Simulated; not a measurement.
# I on Mo(100), hollow start, 2x2 cell: photoemission fingerprints, part 2 of 4

What would XPS and UPS show for I on Mo(100), hollow start, 2x2 cell? Spin–orbit coupling is left out of the bands throughout.

DFT, PBE, plane-wave PAW, scalar-relativistic; PAW set soft_1.

So far, work function, upper face (eV): step 2 (the clean face) 3.91.

### Step 3. Relaxation

System of this step: Mo20I. The cell holds 21 atoms: 1 I and 20 Mo. Cell: a = 6.320 Å, b = 6.320 Å, c = 23.270 Å, α = 90.0°, β = 90.0°, γ = 90.0°. It derives from Mo. How the cell was made: adsorbate; added: I; site: hollow; coverage 0.25 monolayer; cell: 2x2; on one face. Regions: ad, 1 atom (1 I); L1, 4 atoms (4 Mo); L2, 4 atoms (4 Mo); L3, 4 atoms (4 Mo); rest, 8 atoms (8 Mo). Vacuum lies along c.

The cut or typed positions aren't at rest, and spectra shift with geometry, so the relaxation comes first. 12 atoms are held to stand for the bulk. A dipole correction cancels the field between unlike faces.

Input file input.yaml:

```yaml
crystal:
  lattice:
    - [6.32, 0.0, 0.0]
    - [0.0, 6.32, 0.0]
    - [0.0, 0.0, 23.27]
  atoms:
    - { symbol: I, position: [0.253096795, 0.25, 0.677696605] }
    - { symbol: Mo, position: [0.0, 0.0, 0.593897722] }
    - { symbol: Mo, position: [0.5, 0.0, 0.593897722] }
    - { symbol: Mo, position: [0.0, 0.5, 0.593897722] }
    - { symbol: Mo, position: [0.5, 0.5, 0.593897722] }
    - { symbol: Mo, position: [0.25, 0.25, 0.525999141] }
    - { symbol: Mo, position: [0.75, 0.25, 0.525999141] }
    - { symbol: Mo, position: [0.25, 0.75, 0.525999141] }
    - { symbol: Mo, position: [0.75, 0.75, 0.525999141] }
    - { symbol: Mo, position: [0.0, 0.0, 0.458100559] }
    - { symbol: Mo, position: [0.5, 0.0, 0.458100559] }
    - { symbol: Mo, position: [0.0, 0.5, 0.458100559] }
    - { symbol: Mo, position: [0.5, 0.5, 0.458100559] }
    - { symbol: Mo, position: [0.25, 0.25, 0.390201977] }
    - { symbol: Mo, position: [0.75, 0.25, 0.390201977] }
    - { symbol: Mo, position: [0.25, 0.75, 0.390201977] }
    - { symbol: Mo, position: [0.75, 0.75, 0.390201977] }
    - { symbol: Mo, position: [0.0, 0.0, 0.322303395] }
    - { symbol: Mo, position: [0.5, 0.0, 0.322303395] }
    - { symbol: Mo, position: [0.0, 0.5, 0.322303395] }
    - { symbol: Mo, position: [0.5, 0.5, 0.322303395] }
kpoints:
  mp_grid: { grid: [6, 6, 1] }
scf:
  occupations: { method: fermi_dirac, width: 0.05 }
  n_extra_bands: 16
hamiltonian:
  xc: pbe
  pseudopotentials: { kind: paw, paw: { folder: soft_1 } }
output:
  forces: true
  write_potential: true
  volumetric_format: []
efield:
  axis: 3
  dipole_correction: true
relax:
  f_tol: 0.03
  max_steps: 45
  constraints: [{ sites: [9, 10, 11, 12, 13, 14, 15, 16, 17, 18, 19, 20] }]
```

Command:

```
$ dft run input.yaml --threads 8 --pin off --max-ram 23552MiB --backend cpu --events-out ev --progress --plain --runs-dir out
```

Numbers of over 12 decimals in the logs are rounded to 6 here.

What it wrote:

```text
[...]
Crystal: 21 atoms, lattice volume = 929.460 Å³
Basis set: ecut = 420 eV, 18225 PW (Γ), exchange–correlation on 90×90×320 points (8 copies of the dense FFT grid, shifted against one another)
Bands: 165, of which v1, the nominal top of the filled ones, is band 149 counted from 1 (148 counted from 0)
Symmetry: 2 space group operations
[...]
k-points: 16 of 36 (time reversal used)
[...]
SCF iter   1: F=—  HF=-106639.072104 eV  |F-HF|=—  |Δ(HF+E_count)|=         —  Δρ=6.47e-2  dr2=1.58e2  ethr=3.10e-3  p=-0.000 e·Å  D=-1.61e-6 V/Å  ΔV_dip=0.00 eV  dr2_dipole=4.04e-1  V_vac-E_F(+/−)=5.82/5.82 eV  ⟨swp⟩=9.0  Hψ=12814  notcnv=0
[...]
SCF iter  10: F=-106619.475940 eV  HF=-106619.475942 eV  |F-HF|=1.22e-6  |Δ(HF+E_count)|=   1.02e-6  Δρ=1.24e-5  dr2=4.68e-6  ethr=7.58e-9  p=-0.007 e·Å  D=-1.38e-3 V/Å  ΔV_dip=0.03 eV  dr2_dipole=2.04e-7  V_vac-E_F(+/−)=4.01/3.98 eV  ⟨swp⟩=14.4  Hψ=27551  notcnv=0
SCF 1 converged in 10 iterations: F = -106619.475940 eV  dr2 = 4.68e-6
[...]
relax step   1: F+E_penalty+E_count = -106619.47594046 eV  Δ(F+E_penalty+E_count) = +0.000e0 eV  max|allowed force component| = 1.059e0 eV/Å  Δτ_max = 0.0000 Å  (10 SCF iters, dr2 threshold 2.25e-5 eV, accepted)
[...]
SCF iter   1: F=—  HF=-106619.952625 eV  |F-HF|=—  |Δ(HF+E_count)|=         —  Δρ=1.03e-2  dr2=1.73e0  ethr=5.14e-4  p=-0.007 e·Å  D=-1.38e-3 V/Å  ΔV_dip=0.03 eV  dr2_dipole=9.08e-2  V_vac-E_F(+/−)=4.01/3.98 eV  ⟨swp⟩=1.9  Hψ=10074  notcnv=0
[...]
eigensolver tolerance schedule calibrated: the retry pair's looser diagonalisation under-reported the residual by θ = 0.12 (0.15/decade); ethr = c·dr2/N_el runs at the constant in force after the calibration composes with the one it found (an armed cap, an earlier calibration), c = 4.4e-2
[...]
SCF iter   2: F=—  HF=-106619.905428 eV  |F-HF|=—  |Δ(HF+E_count)|=   4.72e-2  Δρ=6.75e-3  dr2=9.95e-1  ethr=2.55e-4  p=-0.003 e·Å  D=-6.29e-4 V/Å  ΔV_dip=0.01 eV  dr2_dipole=5.18e-3  V_vac-E_F(+/−)=3.99/3.98 eV  ⟨swp⟩=4.9  Hψ=6530  notcnv=0
[...]
SCF iter   7: F=-106619.798159 eV  HF=-106619.798160 eV  |F-HF|=4.12e-7  |Δ(HF+E_count)|=   6.33e-6  Δρ=1.38e-5  dr2=3.35e-6  ethr=1.03e-8  p=-0.002 e·Å  D=-4.49e-4 V/Å  ΔV_dip=0.01 eV  dr2_dipole=1.07e-7  V_vac-E_F(+/−)=4.00/3.99 eV  ⟨swp⟩=14.4  Hψ=28107  notcnv=0
SCF 2 converged in 7 iterations: F = -106619.798159 eV  dr2 = 3.35e-6
[...]
relax step   2: F+E_penalty+E_count = -106619.79815940 eV  Δ(F+E_penalty+E_count) = -3.222e-1 eV  max|allowed force component| = 8.639e-1 eV/Å  Δτ_max = 0.1947 Å  (7 SCF iters, dr2 threshold 7.01e-5 eV, accepted)
SCF iter   1: F=—  HF=-106619.943820 eV  |F-HF|=—  |Δ(HF+E_count)|=         —  Δρ=3.44e-3  dr2=2.82e-1  ethr=7.20e-4  p=-0.002 e·Å  D=-4.50e-4 V/Å  ΔV_dip=0.01 eV  dr2_dipole=3.79e-2  V_vac-E_F(+/−)=3.99/3.98 eV  ⟨swp⟩=4.6  Hψ=5219  notcnv=0
[...]
SCF iter   6: F=-106619.927476 eV  HF=-106619.927496 eV  |F-HF|=2.07e-5  |Δ(HF+E_count)|=   1.47e-6  Δρ=2.25e-5  dr2=2.16e-5  ethr=1.57e-8  p=0.002 e·Å  D=3.41e-4 V/Å  ΔV_dip=-0.01 eV  dr2_dipole=4.01e-6  V_vac-E_F(+/−)=3.98/3.99 eV  ⟨swp⟩=12.6  Hψ=26829  notcnv=0
SCF 3 converged in 6 iterations: F = -106619.927476 eV  dr2 = 2.16e-5
relax step   3: F+E_penalty+E_count = -106619.92747554 eV  Δ(F+E_penalty+E_count) = -1.293e-1 eV  max|allowed force component| = 1.767e-1 eV/Å  Δτ_max = 0.0652 Å  (6 SCF iters, dr2 threshold 4.66e-5 eV, accepted)
[...]
relax step   4: F+E_penalty+E_count = -106619.93740017 eV  Δ(F+E_penalty+E_count) = -9.925e-3 eV  max|allowed force component| = 1.898e-1 eV/Å  Δτ_max = 0.0774 Å  (8 SCF iters, dr2 threshold 1.95e-6 eV, accepted)
[...]
relax step   5: F+E_penalty+E_count = -106619.95215952 eV  Δ(F+E_penalty+E_count) = -1.476e-2 eV  max|allowed force component| = 7.801e-2 eV/Å  Δτ_max = 0.0431 Å  (7 SCF iters, dr2 threshold 2.25e-6 eV, accepted)
[...]
relax step   6: F+E_penalty+E_count = -106619.95308881 eV  Δ(F+E_penalty+E_count) = -9.293e-4 eV  max|allowed force component| = 1.367e-2 eV/Å  Δτ_max = 0.0123 Å  (6 SCF iters, dr2 threshold 1.03e-6 eV, accepted)
[...]
SCF iter   3: F=-106619.953089 eV  HF=-106619.953089 eV  |F-HF|=1.32e-8  |Δ(HF+E_count)|=   1.32e-9  Δρ=9.54e-7  dr2=2.08e-8  ethr=3.37e-11  p=0.010 e·Å  D=2.03e-3 V/Å  ΔV_dip=-0.05 eV  dr2_dipole=2.73e-11  V_vac-E_F(+/−)=3.93/3.98 eV  ⟨swp⟩=9.0  Hψ=20351  notcnv=0
SCF 7 converged in 3 iterations: F = -106619.953089 eV  dr2 = 2.08e-8
relax step   7: F+E_penalty+E_count = -106619.95308888 eV  Δ(F+E_penalty+E_count) = -6.921e-8 eV  max|allowed force component| = 1.371e-2 eV/Å  Δτ_max = 0.0000 Å  (3 SCF iters, accepted)
NSCF: frozen V_eff on 16 k-points
[...]
SCF converged after 3 iterations
Free energy (F): -106619.953089 eV
[...]
Internal energy: -106619.744101 eV  (E = F + TS)
E sigma→0 (E₀):  -106619.848595 eV
Entropy (-TS):   -0.208988 eV (-9.952 meV/atom)
Fermi energy:    5.002905 eV
Dipole field:    D = 0.002032 V/Å  (p = 0.010440 e·Å, saw-weighted, corrected)
Work function:   Φ+ = 3.9308 eV   Φ− = 3.9780 eV
[...]
--- Forces (eV/Å), atoms counted from 1 ---
  atom   1  I      0.00045689     0.00000000    -0.00879957
  atom   2  Mo     0.00347634     0.00335170     0.00587331
  atom   3  Mo    -0.00306556     0.00322570     0.00574979
  atom   4  Mo     0.00347634    -0.00335170     0.00587331
  atom   5  Mo    -0.00306556    -0.00322570     0.00574979
  atom   6  Mo    -0.00096158     0.00000000    -0.00327804
  atom   7  Mo     0.00021060     0.00000000     0.01371319
  atom   8  Mo    -0.00106087     0.00000000     0.01370200
  atom   9  Mo    -0.00006203     0.00000000     0.01123798
  atom  10  Mo    -0.26145520    -0.26110446    -0.33511863
  atom  11  Mo     0.26159911    -0.26193267    -0.33586828
  atom  12  Mo    -0.26145520     0.26110446    -0.33511863
  atom  13  Mo     0.26159911     0.26193267    -0.33586828
  atom  14  Mo     0.00045010     0.00000000    -1.09659205
  atom  15  Mo     0.00017814     0.00000000    -0.95383628
  atom  16  Mo     0.00029507     0.00000000    -0.95385273
  atom  17  Mo     0.00029985     0.00000000    -0.73350876
  atom  18  Mo     0.03486510     0.03508097     1.25738821
  atom  19  Mo    -0.03532273     0.03509760     1.25753068
  atom  20  Mo     0.03486510    -0.03508097     1.25738821
  atom  21  Mo    -0.03532273    -0.03509760     1.25753068
  max |Σ_I F_I| component: 1.04e-4 eV/Å
--- Band table (eV; the first three rows and the last of 16) ---
  k-point 0: bands = [... 145 lower, 4.8608, 4.8868, 4.9176, 4.9176, 4.9382, 5.2301, 5.2514, 5.6414, ... 12 higher]
  k-point 1: bands = [... 145 lower, 4.9010, 4.9362, 5.0285, 5.0516, 5.1491, 5.1817, 5.3832, 5.3997, ... 12 higher]
  k-point 2: bands = [... 145 lower, 4.7985, 5.0074, 5.1371, 5.1745, 5.2400, 5.2957, 5.3765, 5.4289, ... 12 higher]
  k-point 15: bands = [... 145 lower, 4.7036, 4.7057, 4.7057, 4.7508, 4.8612, 4.8612, 4.9241, 5.0480, ... 12 higher]
--- Relaxed structure (7 steps of the walk, 7 accepted, 0 SCFs on fresh bases) ---
  F+E_penalty+E_count = -106619.95308888 eV   max|allowed force component| = 1.371e-2 eV/Å
  atoms:
    - { symbol: I, position: [0.249998, 0.250000, 0.677940] }
    - { symbol: Mo, position: [0.015552, 0.015642, 0.589253] }
    - { symbol: Mo, position: [0.484403, 0.015505, 0.589256] }
    - { symbol: Mo, position: [0.015552, 0.484358, 0.589253] }
    - { symbol: Mo, position: [0.484403, 0.484495, 0.589256] }
    - { symbol: Mo, position: [0.250022, 0.250000, 0.523846] }
    - { symbol: Mo, position: [0.749988, 0.250000, 0.527725] }
    - { symbol: Mo, position: [0.250026, 0.75, 0.527725] }
    - { symbol: Mo, position: [0.750008, 0.75, 0.529286] }
    - { symbol: Mo, position: [0.0, 0.0, 0.458100559] }
    - { symbol: Mo, position: [0.500000, 0.0, 0.458100559] }
    - { symbol: Mo, position: [0.0, 0.500000, 0.458100559] }
    - { symbol: Mo, position: [0.500000, 0.500000, 0.458100559] }
    - { symbol: Mo, position: [0.250000, 0.250000, 0.390202] }
    - { symbol: Mo, position: [0.75, 0.250000, 0.390202] }
    - { symbol: Mo, position: [0.250000, 0.75, 0.390202] }
    - { symbol: Mo, position: [0.75, 0.75, 0.390202] }
    - { symbol: Mo, position: [0.0, 0.0, 0.322303395] }
    - { symbol: Mo, position: [0.500000, 0.0, 0.322303395] }
    - { symbol: Mo, position: [0.0, 0.500000, 0.322303395] }
    - { symbol: Mo, position: [0.500000, 0.500000, 0.322303395] }
```

Wall time 4 min (8 threads of Arm Neoverse V2, shared host); peak memory 5.8 GiB; 30 min of CPU time.

Relaxation path:

```tsv
step	energy less that of the first step (eV)	largest force component (eV/Å)
1	0.0000	1.0588
2	-0.3222	0.8639
3	-0.4515	0.1767
4	-0.4615	0.1898
5	-0.4762	0.0780
6	-0.4771	0.0137
7	-0.4771	0.0137
```

The run keeps the 2 symmetry operations that it works with, so distortions that break them were not tested.

The atoms that moved most (Å):

```tsv
atom	dx	dy	dz	length
Mo4	0.098	-0.099	-0.108	0.176
Mo2	0.098	0.099	-0.108	0.176
Mo3	-0.099	0.098	-0.108	0.176
Mo5	-0.099	-0.098	-0.108	0.176
Mo9	0.000	0.000	0.076	0.076
Mo6	0.000	0.000	-0.050	0.050
Mo7	0.000	0.000	0.040	0.040
Mo8	0.000	0.000	0.040	0.040
```

Numbers from this step:

```yaml
free_energy: -106619.9531 eV
energy_at_zero_smearing: -106619.8486 eV
smearing_term_ts: 0.2090 eV
fermi_energy: 5.003 eV
symmetry_operations: 2
work_function_upper_face: 3.931 eV
work_function_lower_face: 3.978 eV
```

The relaxation ends 23 meV an atom lower, with a largest force component of 0.014 eV/Å on the free atoms. Between step 2 and this run (21 atoms) the value for the work function, upper face moves from 3.91 eV to 3.93 eV.

### Step 4. Layer-resolved bands, DOS and potential

The main run: bands along the zone's path, each state's share in the top and middle regions, the DOS and the planar potential. The cell holds 4 small cells, so the bands are unfolded.

Input file input.yaml:

```yaml
crystal:
  lattice:
    - [6.32, 0.0, 0.0]
    - [0.0, 6.32, 0.0]
    - [0.0, 0.0, 23.27]
  atoms:
    - { symbol: I, position: [0.2499978663, 0.25, 0.6779404194] }
    - { symbol: Mo, position: [0.0155523488, 0.0156422416, 0.5892534686] }
    - { symbol: Mo, position: [0.4844026167, 0.0155047373, 0.5892559376] }
    - { symbol: Mo, position: [0.0155523488, 0.4843577584, 0.5892534686] }
    - { symbol: Mo, position: [0.4844026167, 0.4844952627, 0.5892559376] }
    - { symbol: Mo, position: [0.2500220214, 0.25, 0.5238462958] }
    - { symbol: Mo, position: [0.7499879799, 0.25, 0.5277247439] }
    - { symbol: Mo, position: [0.2500263662, 0.75, 0.5277245567] }
    - { symbol: Mo, position: [0.7500075205, 0.75, 0.5292856524] }
    - { symbol: Mo, position: [0.0, 0.0, 0.458100559] }
    - { symbol: Mo, position: [0.5, 0.0, 0.458100559] }
    - { symbol: Mo, position: [0.0, 0.5, 0.458100559] }
    - { symbol: Mo, position: [0.5, 0.5, 0.458100559] }
    - { symbol: Mo, position: [0.25, 0.25, 0.390201977] }
    - { symbol: Mo, position: [0.75, 0.25, 0.390201977] }
    - { symbol: Mo, position: [0.25, 0.75, 0.390201977] }
    - { symbol: Mo, position: [0.75, 0.75, 0.390201977] }
    - { symbol: Mo, position: [0.0, 0.0, 0.322303395] }
    - { symbol: Mo, position: [0.5, 0.0, 0.322303395] }
    - { symbol: Mo, position: [0.0, 0.5, 0.322303395] }
    - { symbol: Mo, position: [0.5, 0.5, 0.322303395] }
kpoints:
  mp_grid: { grid: [6, 6, 1] }
scf:
  occupations: { method: fermi_dirac, width: 0.05 }
  n_extra_bands: 25
hamiltonian:
  xc: pbe
  pseudopotentials: { kind: paw, paw: { folder: soft_1 } }
output:
  forces: true
  write_potential: true
  volumetric_format: []
  dos:
    projected:
      site_lists:
        adsorbate: [0]
        layer_1: [1, 2, 3, 4]
        layer_2: [5, 6, 7, 8]
        layer_3: [9, 10, 11, 12]
        other_layers: [13, 14, 15, 16, 17, 18, 19, 20]
    de: 0.05
    e_range: [-30, 12]
    method: { smearing: { sigma: 0.15, scheme: gaussian } }
  eigenstates:
    kpoints:
      - [0.0, 0.0, 0.0]
      - [-0.07142857, -0.07142857, 0.0]
      - [-0.14285714, -0.14285714, 0.0]
      - [-0.21428571, -0.21428571, 0.0]
      - [-0.28571429, -0.28571429, 0.0]
      - [-0.35714286, -0.35714286, 0.0]
      # [... 24 more points ...]
      - [0.0, -0.2, 0.0]
      - [0.0, -0.1, 0.0]
    e_range: [-8.0, 4.0]
    unfold:
      supercell_matrix: [[2, 0, 0], [0, 2, 0], [0, 0, 1]]
      layers:
        axis: 3
        edges: [0.150408, 0.440051, 0.440151, 0.559169, 0.559269, 0.849834]
efield:
  axis: 3
  dipole_correction: true
```

What it wrote:

```text
[...]
Crystal: 21 atoms, lattice volume = 929.460 Å³
Basis set: ecut = 420 eV, 18225 PW (Γ), exchange–correlation on 90×90×320 points (8 copies of the dense FFT grid, shifted against one another)
Bands: 174, of which v1, the nominal top of the filled ones, is band 149 counted from 1 (148 counted from 0)
Symmetry: 2 space group operations
[...]
k-points: 16 of 36 (time reversal used)
[...]
SCF iter   1: F=—  HF=-106639.209631 eV  |F-HF|=—  |Δ(HF+E_count)|=         —  Δρ=6.45e-2  dr2=1.63e2  ethr=3.10e-3  p=-0.000 e·Å  D=-7.98e-7 V/Å  ΔV_dip=0.00 eV  dr2_dipole=7.81e0  V_vac-E_F(+/−)=5.91/5.91 eV  ⟨swp⟩=10.2  Hψ=13675  notcnv=0
[...]
SCF iter  12: F=-106619.953089 eV  HF=-106619.953089 eV  |F-HF|=2.21e-8  |Δ(HF+E_count)|=   1.39e-7  Δρ=1.82e-6  dr2=9.68e-8  ethr=3.37e-11  p=0.010 e·Å  D=2.04e-3 V/Å  ΔV_dip=-0.05 eV  dr2_dipole=5.11e-10  V_vac-E_F(+/−)=3.93/3.98 eV  ⟨swp⟩=20.0  Hψ=24578  notcnv=0
SCF 1 converged in 12 iterations: F = -106619.953089 eV  dr2 = 9.68e-8
[...]
efield: sawtooth ramp at fractional position 0.9501 (kept from the solve that this one continues, or follows in the run), width 0.1000; the density the first Hamiltonian is built on has a dipole p = 0.010 e·Å; the dipole correction subtracts the counter field D = 2.04e-3 V/Å, which shifts the + side's vacuum level by -0.05 eV against the − side's; the planar-averaged density in the ramp window peaks in size at 6.0e-6 e/Å³
[...]
SCF converged after 12 iterations
Free energy (F): -106619.953089 eV
[...]
Internal energy: -106619.744101 eV  (E = F + TS)
E sigma→0 (E₀):  -106619.848595 eV
Entropy (-TS):   -0.208988 eV (-9.952 meV/atom)
Fermi energy:    5.002837 eV
Dipole field:    D = 0.002057 V/Å  (p = 0.010568 e·Å, saw-weighted, corrected)
Work function:   Φ+ = 3.9306 eV   Φ− = 3.9784 eV
[...]
--- Forces (eV/Å), atoms counted from 1 ---
  atom   1  I      0.00045738     0.00000000    -0.00878839
  atom   2  Mo     0.00345231     0.00332823     0.00585836
  atom   3  Mo    -0.00304217     0.00320116     0.00573969
  atom   4  Mo     0.00345231    -0.00332823     0.00585836
  atom   5  Mo    -0.00304217    -0.00320116     0.00573969
  atom   6  Mo    -0.00096610     0.00000000    -0.00330166
  atom   7  Mo     0.00021523     0.00000000     0.01371486
  atom   8  Mo    -0.00106360     0.00000000     0.01370411
  atom   9  Mo    -0.00005894     0.00000000     0.01123970
  atom  10  Mo    -0.26146595    -0.26111446    -0.33510025
  atom  11  Mo     0.26161001    -0.26194418    -0.33585580
  atom  12  Mo    -0.26146595     0.26111446    -0.33510025
  atom  13  Mo     0.26161001     0.26194418    -0.33585580
  atom  14  Mo     0.00045104     0.00000000    -1.09664675
  atom  15  Mo     0.00017714     0.00000000    -0.95388589
  atom  16  Mo     0.00029695     0.00000000    -0.95390259
  atom  17  Mo     0.00029798     0.00000000    -0.73356625
  atom  18  Mo     0.03485656     0.03507264     1.25738347
  atom  19  Mo    -0.03531426     0.03508866     1.25752946
  atom  20  Mo     0.03485656    -0.03507264     1.25738347
  atom  21  Mo    -0.03531426    -0.03508866     1.25752946
  max |Σ_I F_I| component: 3.23e-4 eV/Å
--- Band table (eV; the first three rows and the last of 16) ---
  k-point 0: bands = [... 145 lower, 4.8607, 4.8867, 4.9176, 4.9176, 4.9381, 5.2300, 5.2513, 5.6414, ... 21 higher]
  k-point 1: bands = [... 145 lower, 4.9009, 4.9361, 5.0284, 5.0516, 5.1490, 5.1817, 5.3831, 5.3997, ... 21 higher]
  k-point 2: bands = [... 145 lower, 4.7985, 5.0073, 5.1370, 5.1744, 5.2399, 5.2957, 5.3765, 5.4288, ... 21 higher]
  k-point 15: bands = [... 145 lower, 4.7036, 4.7056, 4.7056, 4.7507, 4.8611, 4.8612, 4.9240, 5.0479, ... 21 higher]
```

Run time: 3.6 min. Hardware: 8 threads; peak memory 8.5 GiB; 28 min of CPU time.

This step gave:

| Quantity | Value |
| --- | --- |
| share of occupied states in no projected shell | 0.0122 of the occupied states in the window |
| DOS at the Fermi level | 25.24 states/eV/cell |

A(k,E), total over k along the path and E. Zero: Fermi level.

Ten even steps from '0' (0.0 eV⁻¹) to '9' (8.6 eV⁻¹), each cell a mean:
```
44745324753224632322453446777666654
22441332245324343357434443323232422
00036000024651016678654221012304000
00002743323246453321233334542130000
10000145433346973100034354333310001
34300001135775558774632333432321343
00141121233126762137643211244133100
00026213323652125532255434102623100
55555754355100001352211352241043565
23344578742222222114431324533523322
55556665332100000120136766666446655
88664445443432223311264223344466678
00011235622223332235310111223521000
00133220154111211132222111124343100
55431112113543334433233333541112445
00000001211123432211333333100000000
00000000020011111102000000000000000
00000000001000000020000000000000000
00000000000121012100000000000000000
00000000000001110000000000000000000
00000000000000000000000000000000000
00000000000000000000000000000000000
```
Columns: k along the path (Å⁻¹) from 0 to 3.39; rows upwards: E (eV) from -7.7 to 1.61.

A(k,E), top over k along the path and E. Zero: Fermi level.

Values in eV⁻¹, 12 rows by 16 columns, each cell a mean:
```
1.22 1.12 0.59 0.45 0.53 0.56 1.04 0.71 0.56 0.73 0.86 0.88 0.86 0.97 1.25 1.18
0.15 0.82 0.98 0.62 0.63 0.86 0.53 0.90 0.96 0.82 0.54 0.50 0.57 0.52 0.64 0.16
0.45 0.24 0.70 1.06 0.99 1.15 1.57 1.26 0.65 0.63 0.78 0.85 0.88 0.80 0.32 0.45
0.22 0.49 0.65 0.80 0.86 0.67 0.63 0.59 0.99 0.98 0.68 0.52 0.72 0.76 0.53 0.23
0.97 0.97 0.92 0.76 0.62 0.44 0.34 0.45 0.53 0.52 0.65 0.77 0.56 0.57 0.84 0.98
0.65 0.61 0.70 0.83 0.69 0.50 0.41 0.42 0.54 0.58 0.73 0.78 0.85 0.79 0.68 0.66
0.56 0.53 0.46 0.53 0.57 0.69 0.68 0.68 0.60 0.67 0.50 0.44 0.47 0.54 0.58 0.53
0.62 0.44 0.34 0.35 0.41 0.39 0.50 0.41 0.37 0.32 0.49 0.59 0.49 0.42 0.42 0.59
0.45 0.61 0.63 0.60 0.61 0.63 0.57 0.63 0.64 0.72 0.64 0.57 0.63 0.60 0.63 0.46
0.10 0.05 0.05 0.04 0.14 0.13 0.21 0.15 0.17 0.08 0.08 0.09 0.05 0.06 0.05 0.10
0.01 0.01 0.01 0.01 0.01 0.07 0.13 0.11 0.01 0.01 0.02 0.02 0.01 0.01 0.01 0.01
0.00 0.00 0.00 0.00 0.00 0.01 0.01 0.01 0.00 0.00 0.00 0.00 0.00 0.00 0.00 0.00
```
Columns: k along the path (Å⁻¹) from 0 to 3.39; rows upwards: E (eV) from -7.7 to 1.61.

A(k,E), middle over k along the path and E. Zero: Fermi level.

Ten even steps from '0' (0.00 eV⁻¹) to '9' (3.21 eV⁻¹), each cell a mean:
```
11223236974223532211243446666543211
11220100135334343356433432222111211
00012000013530005556654221000102000
00001211211123131111222223321010000
10000011111123532100023232212100001
33300000012455555433421222321211333
00140011122138983125322110234133100
00026112223772227731144322102522100
44443632346100000463200252121032444
21233566642222112015641324422422112
44546796321000000010149988885235644
99776567442211112200242112245578789
00111456822111111113200112234631100
11245320185211111253322111026464211
55431012104754345544223333651012555
00000000210135554211454444100000000
00000000020000000003000000000000000
00000000002100000130000000000000000
00000000000122123200000000000000000
00000000000001210000000000000000000
00000000000000000000000000000000000
00000000000000000000000000000000000
```
Columns: k along the path (Å⁻¹) from 0 to 3.39; rows upwards: E (eV) from -7.7 to 1.61.

[end of part 2 of 4]

[Logs are printed without paths, hosts, clocks, repeated set-up lines and the standing remarks that a program may print on its own settings, such as how far it seeks lower states.]

[Hosts, paths, dates, database ids (printed as entryN), source tags and the programs' standing remarks are cut or masked in the printed files.]

[Maps of the electrostatic potential energy from the program leave out the sawtooth potential of an applied field or a dipole correction, so their vacuum need not be flat; work functions include it.]
